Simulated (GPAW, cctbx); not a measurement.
## BaTe: what bonding does to one electron reflection, worked out

BaTe, Pm-3m (no. 221), a = 4.2641 Å, b = 4.2641 Å, c = 4.2641 Å, α = 90.00°, β = 90.00°, γ = 90.00°.

```
atom  mult.    x    y    z
 Ba1      1    0    0    0
 Te1      1  1/2  1/2  1/2
```

The structure was built from the caesium chloride structure type, with a starting volume within about 10 % of a database entry's, and then relaxed; it need not be the stable form.

A DFT run (GPAW, PBE, 450 eV, 6×6×6 k-points, Fermi–Dirac width 0.1 eV) gives the static X-ray structure factor of 010 as 2.790 e for the conventional cell; superposed free atoms give 2.962 e. **Problem.** Find the Fourier component V of the crystal potential and the two-beam extinction distance at 80 kV in both cases.

## Step 1: Geometry

The cell volume is Ω = 77.53 Å³ and d(010) = 4.2641 Å, so g = 1/d = 0.2345 Å⁻¹.

## Step 2: The nuclei

Electrons feel nuclei as well as electrons, so the nuclear charges are summed with the same phases.

Phase sums Σ exp(2πi h·x), turned so that the total is real and positive: Ba +1.000, Te -1.000. Then F_Z = 56 × (+1.000) + 52 × (-1.000) = 4.00 e. The electron term has the same sign for this reflection.

## Step 3: Mott–Bethe

Poisson's equation, term by term, gives V = (e/4πε₀)(F_Z − F)/(πΩg²), with e/4πε₀ = 14.3996 V Å.

The prefactor is 14.3996 × 4.2641²/(π × 77.53) = 1.07488 V per electron. Free atoms: (4.00 − 2.962) × 1.07488 = 1.116 V. Crystal: (4.00 − 2.790) × 1.07488 = 1.301 V. F changes by -5.81 % and V by +16.6 %: the same 0.17 e is measured against F_Z − F = 1.0 e in place of F = 3.0 e.

## Step 4: Extinction distance

In the two-beam case ξ = 1/(λU) with U = 2γm₀eV/h², that is ξ = 150.41 V Å²/(γλV).

At 80 kV, λ = 0.04176 Å and γ = 1.1566. Free atoms: ξ = 2791 Å. Crystal: ξ = 2395 Å. The thickness fringes go as sin²(πt/ξ), so the two patterns slip by a quarter of a period when t|1/ξ₁ − 1/ξ₀| = 1/4, at t ≈ 421 nm. Thermal motion, absorption and many-beam coupling, left out here, change a real pattern.

## Step 5: Answer

V(010) is 1.30 V against 1.12 V, and ξ is 2395 against 2791 Å. Limits: static atoms, two beams.

Run times and hardware (BaTe), on shared hosts:

| program | run | level | atoms | k-mesh | cutoff | hardware | wall time |
| --- | --- | --- | --- | --- | --- | --- | --- |
| GPAW | relaxation | PBE | 2 | 4×4×4 | 570 eV | 4 MPI ranks of Arm Neoverse V2 | 9.2 s |
| GPAW | SCF and density | PBE | 2 | 6×6×6 | 450 eV | 4 MPI ranks of Arm Neoverse V2 | 4.4 s |
| cctbx | structure factors | – | – | – | – | 1 thread of Arm Neoverse V2 | 0.26 s |

Each time is that of one step. Some steps read the files of earlier runs, which need not all be listed here.

[Outputs are excerpts: Python notices, other lines and further rows are left out; steps that failed or that the build refused (PBEsol, TPSS) are not shown.]

[Logs are printed without paths, hosts, clocks, repeated set-up lines and the standing remarks that a program may print on its own settings, such as how far it seeks lower states.]
